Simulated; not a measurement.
# The potential step between two gates: H-SiC-F chair bilayer, AA

Two oppositely charged gates put a neutral stack in a displacement field D. The voltage between them is D/ε₀ times an electrical distance, shorter than the real one because the stack screens.

How it was computed: unnamed code, plane waves with PAW datasets (the program's set soft_2), LDA; isolated slab, charged sheets 6 Å from the outer atoms behind model barriers, atoms held. Voltages count from the uncharged case.

```tsv
run	D/ε₀ (V/nm)	step in an electron's potential, upper less lower gate (eV)
run 1	−1.810	−2.231
run 2	0.000	0.000
run 3	0.905	1.206
run 4	1.810	2.437
run 5	2.714	3.671
run 6	3.619	?
```

Q: Estimate the withheld value from the rows shown.

A least-squares line through the 5 rows shown has slope 1.3059 and intercept 0.0714; no row lies more than 0.071 eV off it. The size of the slope, 1.306 nm, is the electrical distance; the sheets are 2.091 nm apart, and screening reaches beyond the outer atoms. At 3.619 it gives 1.3059 × 3.619 + 0.0714 = 4.797 eV, beyond the rows fitted. Rounding and scatter of the rows alone allow about ±0.091 eV there.

The run itself gives 4.908 eV: a miss of +0.111 eV, or 2.3 % of the value. Screening changes with the field.

**Limits.** The gates are model sheets, not atoms.

Measured cost of this study's runs, whether or not they are used above (LDA, SiHCF, 8 atoms, cutoff 420 eV), all on 4 threads of Intel Xeon Platinum 8375C at 2.90GHz (Ice Lake), shared host:

| run | k-mesh | runs | wall time |
| --- | --- | --- | --- |
| cell relaxation | 12×12×1 | 1 | 38 s |
| SCF, bands and DOS | 30×30×1 | 3 | 29 to 33 s each |
| SCF and bands | 30×30×1 | 3 | 30 s each |

[Logs are printed without paths, hosts, clocks, repeated set-up lines and the standing remarks that a program may print on its own settings, such as how far it seeks lower states.]
